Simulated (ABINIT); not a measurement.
# AlGaAs2 (zincblende [001] superlattice) (P-4m2): a self-consistent loop beyond G0W0, cycle by cycle

Aim: iterate the self-energy on AlGaAs2 (zincblende [001] superlattice) (P-4m2) and follow the gap from cycle to cycle.

Program: ABINIT 10.8.3. Level of theory: PBEsol and many-body steps on it, plane waves. Results are calculated unless marked as measured.

The structure was built from a prototype and need not be the compound's stable phase.

## Step 1: Set-up

The structure is tetragonal, space group P-4m2 (No. 115). Conventional cell: a = 4.012 Å, b = 4.012 Å, c = 11.308 Å, α = 90.00°, β = 90.00°, γ = 90.00°. Nearest to Ga lie 4 As at 2.45 Å. As has 4 Ga at 2.45 Å nearest. Nearest to As lie 2 Al at 2.45 Å and 2 Ga at 2.45 Å. Al has 4 As at 2.45 to 2.46 Å nearest. As has 4 Al at 2.46 Å nearest. It derives from GaAs. Farther neighbours are not listed.

Structure file:

```cif
data_structure
_symmetry_space_group_name_H-M 'P 1'
_symmetry_Int_Tables_number 1
_cell_length_a 4.0121
_cell_length_b 4.0121
_cell_length_c 11.3079
_cell_angle_alpha 90.000
_cell_angle_beta 90.000
_cell_angle_gamma 90.000
_cell_volume 182.02
loop_
_atom_site_label
_atom_site_type_symbol
_atom_site_fract_x
_atom_site_fract_y
_atom_site_fract_z
_atom_site_occupancy
Ga1 Ga 0.00000 0.00000 0.06289 1
As2 As 0.50000 0.00000 0.18750 1
Ga3 Ga 0.50000 0.50000 0.31211 1
As4 As 0.00000 0.50000 0.43719 1
Al5 Al 0.00000 0.00000 0.56216 1
As6 As 0.50000 0.00000 0.68750 1
Al7 Al 0.50000 0.50000 0.81284 1
As8 As 0.00000 0.50000 0.93781 1
```

The structure was relaxed with PBEsol. The structure type comes from a generator and need not be one that this composition takes. The runs that relaxed it are not among those shown.

## Step 2: Empty states on the mesh, 4×4×1 mesh, 319 bands

This step: ABINIT 10.8.3; DFT, PBEsol, plane waves, norm-conserving pseudopotentials.

The sums over transitions need many empty states on a uniform mesh; this step solves for them.

Input file run.abi:

```
acell 3*1.0 Angstrom
rprim 
  4.012070640132 0.000000000000 0.000000000000
  0.000000000000 4.012070640132 0.000000000000
  0.000000000000 0.000000000000 11.307870973057
ntypat 3
znucl 31 33 13
natom 8
typat 1 2 1 2 3 2 3 2
xred 
  0.000000000000 0.000000000000 0.062888263453
  0.500000000000 0.000000000000 0.187500000000
  0.500000000000 0.500000000000 0.312111736547
  0.000000000000 0.500000000000 0.437186699053
  0.000000000000 0.000000000000 0.562163356889
  0.500000000000 0.000000000000 0.687500000000
  0.500000000000 0.500000000000 0.812836643111
  0.000000000000 0.500000000000 0.937813300947
pp_dirpath "pseudos"
pseudos "Ga.upf, As.upf, Al.upf"
ecut 45
ngkpt 4 4 1
nshiftk 1
shiftk 0 0 0
kptopt 1
chksymbreak 0
iscf -2
irdden 1
istwfk *1
nband 319
nbdbuf 28
tolwfr 1e-09
nstep 60
prtvol 0
indata_prefix "in"
outdata_prefix "out"
tmpdata_prefix "tmp"
```

Launch:

```
$ OMP_NUM_THREADS=1 mpirun -n 4 abinit run.abi > log
```

Numbers of over 12 decimals in the logs are rounded to 6 here.

Log:

```text
.Version 10.8.3 of ABINIT. v10.8.2 released Aug 2026.

 Symmetries : space group P-4 m 2 (#115); Bravais tP (primitive tetrag.)
[... echo of the input left out ...]
== DATASET  1 ==================================================================
-   mpi_nproc: 4, omp_nthreads: 1 (-1 if OMP is not activated)

--- !DatasetInfo
iteration_state: {dtset: 1, }
dimensions: {natom: 8, nkpt: 6, mband: 319, nsppol: 1, nspinor: 1, nspden: 1, mpw: 17765, }
cutoff_energies: {ecut:  45.0, pawecutdg:  -1.0, }
[...]
2.40364    2.40364    2.40715    2.40715    2.41612    2.41846    2.45114    2.49305
   2.52777    2.53089    2.53090    2.54260    2.54263    2.54522    2.54539    2.55460
   2.55465    2.55887    2.56681    2.58772    2.58985    2.60227    2.60655
 prteigrs : prtvol=0 or 1, do not print more k-points.

== END DATASET(S) ==============================================================
================================================================================

 -outvars: echo values of variables after computation  --------
            nband         319
             nkpt           6
          spgroup         115
 [... the other variables as echoed above ...]

 Calculation completed.
```

Run time: 11 min. Hardware: 4 MPI ranks of AMD EPYC 9R45, shared host; peak memory 1 GiB; 44 min of CPU time.

This step gave:

| Item | Value |
| --- | --- |
| gap | 1.055 eV |
| k of the valence top | 0, 0, 0 |
| k of the conduction bottom | 0, 0, 0 |
| least direct gap | 1.055 eV |
| k points computed | 6 |
| lowest point of the top converged band, above the valence top | 57.6373 eV |

On this mesh the gap is 1.055 eV.

The density comes from a self-consistent run that is not shown.

## Step 3: Screening, 4×4×1 mesh, 291 bands, screening to 130.6 eV

The RPA dielectric matrix is built and inverted for each q.

This step: RPA screening on PBEsol, plane waves, norm-conserving pseudopotentials.

run.abi, as its differences from that of step 2:

```diff
@@ -26,10 +26,11 @@
 chksymbreak 0
-iscf -2
-irdden 1
 istwfk *1
-nband 319
-nbdbuf 28
-tolwfr 1e-09
-nstep 60
-prtvol 0
+occopt 1
+irdwfk 1
+optdriver 3
+nband 291
+ecuteps 4.8
+inclvkb 2
+awtr 1
+symchi 1
 indata_prefix "in"
```

Log:

```text
.Version 10.8.3 of ABINIT. v10.8.2 released Aug 2026.

 Symmetries : space group P-4 m 2 (#115); Bravais tP (primitive tetrag.)
[... echo of the input left out ...]
== DATASET  1 ==================================================================
-   mpi_nproc: 4, omp_nthreads: 1 (-1 if OMP is not activated)

--- !DatasetInfo
iteration_state: {dtset: 1, }
dimensions: {natom: 8, nkpt: 6, mband: 291, nsppol: 1, nspinor: 1, nspden: 1, mpw: 17765, }
cutoff_energies: {ecut:  45.0, pawecutdg:  -1.0, }
electrons: {nelect:   1.40000000E+02, charge:   0.00000000E+00, occopt:   1.00000000E+00, tsmear:   1.00000000E-02, }

 SCREENING: Calculation of the susceptibility and dielectric matrices

 Based on a program developped by R.W. Godby, V. Olevano, G. Onida, and L. Reining.
 Incorporated in ABINIT by V. Olevano, G.-M. Rignanese, and M. Torrent.
.Using double precision arithmetic ; gwpc =  8

[... cell and pseudopotentials left out ...]
--------------------------------------------------------------------------------

 ==== K-mesh for the wavefunctions ====
 Number of points in the irreducible wedge :     6
[... list of points left out ...]
 Together with  8 symmetry operations and time-reversal symmetry
 yields    16 points in the full Brillouin Zone.

 ==== Q-mesh for the screening function ====
 Number of points in the irreducible wedge :     6
[... list of points left out ...]
 Together with  8 symmetry operations and time-reversal symmetry
 yields    16 points in the full Brillouin Zone.

 setmesh: FFT mesh size selected  =    40x   40x   96
          total number of points  =       153600

 vcoul_init : cutoff-mode = AUXILIARY_FUNCTION
 q-points for optical limit:   1
     1)      0.000010    0.000020    0.000030

- screening: taking advantage of time-reversal symmetry
- Maximum band index for partially occupied states nbvw = 70
- Remaining bands to be divided among processors   nbcw = 221
- Number of bands treated by each node ~55

 Number of electrons calculated from density =  140.0000; Expected =  140.0000
 average of density, n =  0.113976
 r_s =    1.2795
 omega_plasma =   32.5658 [eV]

 calculating chi0 at frequencies [eV] :
  1    0.000000E+00    0.000000E+00
  2    0.000000E+00    3.256584E+01

--------------------------------------------------------------------------------
  q-point number  1        q = ( 0.000000, 0.000000, 0.000000) [r.l.u.]
--------------------------------------------------------------------------------
[... chi0 elements left out ...]
 For q-point:  0.000010 0.000020 0.000030
  dielectric constant =  24.2771
  dielectric constant without local fields =  26.2241

  Average fulfillment of the sum rule on Im[epsilon] for q-point    1 :     32.62  [%]
[... wings left out ...]
  q-point number  2        q = ( 0.250000, 0.000000, 0.000000) [r.l.u.]
--------------------------------------------------------------------------------
[... chi0 elements left out ...]
  Average fulfillment of the sum rule on Im[epsilon] for q-point    2 :     33.49  [%]

 [... 4 further q-points ...]
```

The job ended after 16 min (4 MPI ranks; peak memory 8.8 GiB).

This step gave:

```
ε∞ with local fields, on this mesh, along the program's q direction : 24.28
the same without local fields                                       : 26.22
plasma frequency                                                    : 32.57 eV
plane waves in the screening matrix                                 : 617
```

Local fields lower ε∞ by 7 %. On a Γ-centred mesh this coarse the value itself is usually too large, while a short band sum pulls it down.

## Step 4: G0W0

The self-energy is evaluated for the states that the input lists, and the levels follow from it, in one-shot runs by the linearised quasiparticle equation.

This step: G0W0 on PBEsol, plane waves, norm-conserving pseudopotentials.

run.abi, as its differences from that of step 3:

```diff
@@ -29,8 +29,15 @@
 irdwfk 1
-optdriver 3
+optdriver 4
 nband 291
+gwcalctyp 0
+ecutsigx 45
+symsigma 1
+nkptgw 1
+kptgw 
+  0.0000000000 0.0000000000 0.0000000000
+bdgw 
+  69 72
 ecuteps 4.8
-inclvkb 2
-awtr 1
-symchi 1
+irdscr 1
+ppmodel 1
 indata_prefix "in"
```

Log:

```text
.Version 10.8.3 of ABINIT. v10.8.2 released Aug 2026.

 Symmetries : space group P-4 m 2 (#115); Bravais tP (primitive tetrag.)
[... echo of the input left out ...]
== DATASET  1 ==================================================================
-   mpi_nproc: 4, omp_nthreads: 1 (-1 if OMP is not activated)

--- !DatasetInfo
iteration_state: {dtset: 1, }
dimensions: {natom: 8, nkpt: 6, mband: 291, nsppol: 1, nspinor: 1, nspden: 1, mpw: 17765, }
cutoff_energies: {ecut:  45.0, pawecutdg:  -1.0, }
electrons: {nelect:   1.40000000E+02, charge:   0.00000000E+00, occopt:   1.00000000E+00, tsmear:   1.00000000E-02, }

 SIGMA: Calculation of the GW corrections

 Based on a program developped by R.W. Godby, V. Olevano, G. Onida, and L. Reining.
 Incorporated in ABINIT by V. Olevano, G.-M. Rignanese, and M. Torrent.
.Using double precision arithmetic ; gwpc =  8

[... cell and pseudopotentials left out ...]
--------------------------------------------------------------------------------

 ==== K-mesh for the wavefunctions ====
 Number of points in the irreducible wedge :     6
[... list of points left out ...]
 Together with  8 symmetry operations and time-reversal symmetry
 yields    16 points in the full Brillouin Zone.

 ==== Q-mesh for screening function ====
 Number of points in the irreducible wedge :     6
[... list of points left out ...]
 Together with  8 symmetry operations and time-reversal symmetry
 yields    16 points in the full Brillouin Zone.

 vcoul_init : cutoff-mode = AUXILIARY_FUNCTION
 q-points for optical limit:   1
     1)      0.000010    0.000020    0.000030
 setmesh: FFT mesh size selected  =    54x   54x  144
          total number of points  =       419904

 Number of electrons calculated from density =  140.0000; Expected =  140.0000
 average of density, n =  0.113976
 r_s =    1.2795
 omega_plasma =   32.5658 [eV]

 === KS Band Gaps ===
  >>>> For spin  1
   Minimum direct gap =   1.0545 [eV], located at k-point      :   0.0000  0.0000  0.0000
   Fundamental gap    =   1.0545 [eV], Top of valence bands at :   0.0000  0.0000  0.0000
                                       Bottom of conduction at :   0.0000  0.0000  0.0000
 SIGMA fundamental parameters:
 PLASMON POLE MODEL  1
 number of plane-waves for SigmaX                17765
 number of plane-waves for SigmaC and W            617
 number of plane-waves for wavefunctions         17765
 number of bands                                   291
 number of independent spin polarizations            1
 number of spinorial components                      1
 number of k-points in IBZ                           6
 number of q-points in IBZ                           6
 number of symmetry operations                       8
 number of k-points in BZ                           16
 number of q-points in BZ                           16
 number of frequencies for dSigma/dE                 9
 frequency step for dSigma/dE [eV]                0.25
 number of omega for Sigma on real axis              0
 max omega for Sigma on real axis  [eV]           0.00
 zcut for avoiding poles [eV]                     0.10

 EPSILON^-1 parameters (SCR file):
 dimension of the eps^-1 matrix on file            617
 dimension of the eps^-1 matrix used               617
 number of plane-waves for wavefunctions         17765
 number of bands                                   291
 number of q-points in IBZ                           6
 number of frequencies                               2
 number of real frequencies                          1
 number of imag frequencies                          1

 matrix elements of self-energy operator (all in [eV])

 Perturbative Calculation

--- !SelfEnergy_ee
iteration_state: {dtset: 1, }
kpoint     : [   0.000,    0.000,    0.000, ]
spin       : 1
KS_gap     :    1.055
QP_gap     :    1.732
Delta_QP_KS:    0.678
data: !SigmaeeData |
     Band     E0 <VxcDFT>   SigX SigC(E0)      Z dSigC/dE  Sig(E)    E-E0       E
       69   5.075 -13.777 -15.384   1.364   0.789  -0.268 -13.969  -0.191   4.884
       70   5.075 -13.777 -15.384   1.364   0.789  -0.268 -13.969  -0.191   4.884
       71   6.130 -13.319  -9.260  -3.447   0.795  -0.257 -12.832   0.486   6.616
       72   6.394  -9.397  -5.538  -3.696   0.803  -0.245  -9.265   0.131   6.525

== END DATASET(S) ==============================================================
================================================================================

 -outvars: echo values of variables after computation  --------
           etotal      0.0000000000E+00
            nband         291
             nkpt           6
          spgroup         115
 [... the other variables as echoed above ...]

 Calculation completed.
```

Run time: 36 s. Hardware: 4 MPI ranks; peak memory 5.3 GiB.

Numbers from this step:

```
G0W0 gap on the points computed              : 1.641 eV
starting gap on the mesh                     : 1.055 eV
k of the valence top                         : 0, 0, 0
k of the conduction bottom                   : 0, 0, 0
Z at the valence top                         : 0.789
Z at the conduction bottom                   : 0.803
least direct G0W0 gap on the computed points : 1.641 eV
```

The gap on the mesh goes from 1.05 eV to 1.64 eV, a correction of +0.59 eV.

## Step 5: evGW0, cycle 1

This step: evGW0 on PBEsol, plane waves, norm-conserving pseudopotentials.

run.abi, as its differences from that of step 4:

```diff
@@ -31,10 +31,20 @@
 nband 291
-gwcalctyp 0
+gwcalctyp 10
 ecutsigx 45
 symsigma 1
-nkptgw 1
+nkptgw 6
 kptgw 
   0.0000000000 0.0000000000 0.0000000000
+  0.2500000000 0.0000000000 0.0000000000
+  0.5000000000 0.0000000000 0.0000000000
+  0.2500000000 0.2500000000 0.0000000000
+  0.5000000000 0.2500000000 0.0000000000
+  0.5000000000 0.5000000000 0.0000000000
 bdgw 
-  69 72
+  59 75
+  59 75
+  59 75
+  59 75
+  59 75
+  59 75
 ecuteps 4.8
```

Log:

```text
.Version 10.8.3 of ABINIT. v10.8.2 released Aug 2026.

 Symmetries : space group P-4 m 2 (#115); Bravais tP (primitive tetrag.)
[... echo of the input left out ...]
== DATASET  1 ==================================================================
-   mpi_nproc: 4, omp_nthreads: 1 (-1 if OMP is not activated)

--- !DatasetInfo
iteration_state: {dtset: 1, }
dimensions: {natom: 8, nkpt: 6, mband: 291, nsppol: 1, nspinor: 1, nspden: 1, mpw: 17765, }
cutoff_energies: {ecut:  45.0, pawecutdg:  -1.0, }
electrons: {nelect:   1.40000000E+02, charge:   0.00000000E+00, occopt:   1.00000000E+00, tsmear:   1.00000000E-02, }

 SIGMA: Calculation of the GW corrections

 Based on a program developped by R.W. Godby, V. Olevano, G. Onida, and L. Reining.
 Incorporated in ABINIT by V. Olevano, G.-M. Rignanese, and M. Torrent.
.Using double precision arithmetic ; gwpc =  8

[... cell and pseudopotentials left out ...]
--------------------------------------------------------------------------------

 ==== K-mesh for the wavefunctions ====
 Number of points in the irreducible wedge :     6
[... list of points left out ...]
 Together with  8 symmetry operations and time-reversal symmetry
 yields    16 points in the full Brillouin Zone.

 ==== Q-mesh for screening function ====
 Number of points in the irreducible wedge :     6
[... list of points left out ...]
 Together with  8 symmetry operations and time-reversal symmetry
 yields    16 points in the full Brillouin Zone.

 vcoul_init : cutoff-mode = AUXILIARY_FUNCTION
 q-points for optical limit:   1
     1)      0.000010    0.000020    0.000030
 setmesh: FFT mesh size selected  =    54x   54x  144
          total number of points  =       419904

 Number of electrons calculated from density =  140.0000; Expected =  140.0000
[...]
KS_gap     :    4.373
QP_gap     :    4.942
Delta_QP_KS:    0.568
data: !SigmaeeData |
     Band     E_DFT   <VxcDFT>   E(N-1)  <Hhartree>   SigX  SigC[E(N-1)]    Z     dSigC/dE  Sig[E(N)]  DeltaE  E(N)_pert E(N)_diago
[...]
--- !SelfEnergy_ee
iteration_state: {dtset: 1, }
kpoint     : [   0.500,    0.500,    0.000, ]
spin       : 1
KS_gap     :    3.727
QP_gap     :    4.256
Delta_QP_KS:    0.529
data: !SigmaeeData |
     Band     E_DFT   <VxcDFT>   E(N-1)  <Hhartree>   SigX  SigC[E(N-1)]    Z     dSigC/dE  Sig[E(N)]  DeltaE  E(N)_pert E(N)_diago
[...]
74     6.951   -10.386     6.951    17.337    -6.431    -3.640     0.800    -0.250   -10.134     0.252     7.203     7.266
       75     9.496   -10.525     9.496    20.021    -6.020    -4.143     0.791    -0.265   -10.239     0.286     9.782     9.858

 New Fermi energy :        2.091615E-01 Ha ,    5.691573E+00 eV

 === QP Band Gaps ===
  >>>> For spin  1
   Minimum direct gap =   1.7005 [eV], located at k-point      :   0.0000  0.0000  0.0000
   Fundamental gap    =   1.6698 [eV], Top of valence bands at :   0.0000  0.0000  0.0000
                                       Bottom of conduction at :   0.5000  0.5000  0.0000

 writing QP data on file : out_QPS

 Convergence of QP corrections
 >>>>> For spin  1 <<<<<
.  kptgw no:  1; Maximum DeltaE = (  39.850  40.186) for band index:  1
.  kptgw no:  2; Maximum DeltaE = (  48.932  49.478) for band index:  3
.  kptgw no:  3; Maximum DeltaE = (  57.674  57.940) for band index:  4
.  kptgw no:  4; Maximum DeltaE = (  61.918  62.264) for band index:  3
.  kptgw no:  5; Maximum DeltaE = (   0.131   0.000) for band index:  4
.  kptgw no:  6; Maximum DeltaE = (   0.489   0.000) for band index:  4

== END DATASET(S) ==============================================================
================================================================================

 -outvars: echo values of variables after computation  --------
           etotal      0.0000000000E+00
            nband         291
             nkpt           6
          spgroup         115
 [... the other variables as echoed above ...]

 Calculation completed.
```

The job ended after 16 min (4 MPI ranks; peak memory 7.1 GiB; 66 min of CPU time).

Numbers from this step:

- quasiparticle gap on the mesh: 1.669 eV
- gap of the density functional on the mesh: 1.055 eV
- k of the valence top: 0, 0, 0
- k of the conduction bottom: 0.5, 0.5, 0
- Z at the valence top: 0.789
- Z at the conduction bottom: 0.804
- least direct quasiparticle gap on the computed points: 1.700 eV

Against G0W0 in ABINIT (4×4×1 mesh, 291 bands, screening to 130.6 eV, Godby-Needs plasmon pole), the gap moves by +0.028 eV. This first cycle still uses the starting levels; it takes the full correction, at all points of the mesh, and its linearised value is 1.596 eV, which differs from the one-shot value, so the two runs differ in points or set-up as well.

## Step 6: evGW0, cycle 2

The corrected levels of the last cycle go back in.

run.abi, as its differences from that of step 5:

```diff
@@ -52,2 +52,3 @@
 ppmodel 1
+irdqps 1
 indata_prefix "in"
```

Log:

```text
.Version 10.8.3 of ABINIT. v10.8.2 released Aug 2026.

 Symmetries : space group P-4 m 2 (#115); Bravais tP (primitive tetrag.)
[... echo of the input left out ...]
== DATASET  1 ==================================================================
-   mpi_nproc: 4, omp_nthreads: 1 (-1 if OMP is not activated)

--- !DatasetInfo
iteration_state: {dtset: 1, }
dimensions: {natom: 8, nkpt: 6, mband: 291, nsppol: 1, nspinor: 1, nspden: 1, mpw: 17765, }
cutoff_energies: {ecut:  45.0, pawecutdg:  -1.0, }
[...]
.  kptgw no:  4; Maximum DeltaE = (  -9.148  -0.000) for band index:  3
.  kptgw no:  5; Maximum DeltaE = (  -0.089  -0.000) for band index:  4
.  kptgw no:  6; Maximum DeltaE = (  -0.092   0.000) for band index:  4

== END DATASET(S) ==============================================================
================================================================================

 -outvars: echo values of variables after computation  --------
           etotal      0.0000000000E+00
            nband         291
             nkpt           6
          spgroup         115
 [... the other variables as echoed above ...]

 Calculation completed.
```

Run time: 16 min. Hardware: 4 MPI ranks; peak memory 7.1 GiB; 64 min of CPU time.

This step gave:

```yaml
quasiparticle_gap_on_the_mesh: 1.641 eV
gap_of_the_density_functional_on_the_mesh: 1.055 eV
k_of_the_valence_top: 0, 0, 0
k_of_the_conduction_bottom: 0.5, 0.5, 0
least_direct_quasiparticle_gap_on_the_computed_points: 1.67 eV
```

Against the cycle before, the gap moves by −0.028 eV.

(Continued in part 2 of 2.)

[Paths, hosts, dates, memory and timing lines, banners, echoed tables and standing remarks are left out of the program output.]

[Logs are printed without paths, hosts, clocks, repeated set-up lines and the standing remarks that a program may print on its own settings, such as how far it seeks lower states.]

[Runs of the session that timed out or met a known fault of the program may be left out.]

[Hosts, paths, dates, database ids (printed as entryN), source tags and the programs' standing remarks are cut or masked in the printed files.]

[G0W0 gaps are taken among the corrected bands and points alone; a level outside them can change the order at an edge.]

[Where the unnamed code stands beside ABINIT at settings called matched, ABINIT's density can come from a denser mesh and the files from another edition; pairs whose starting gaps differed by over 0.03 eV were left out, so agreement reads better than it is.]
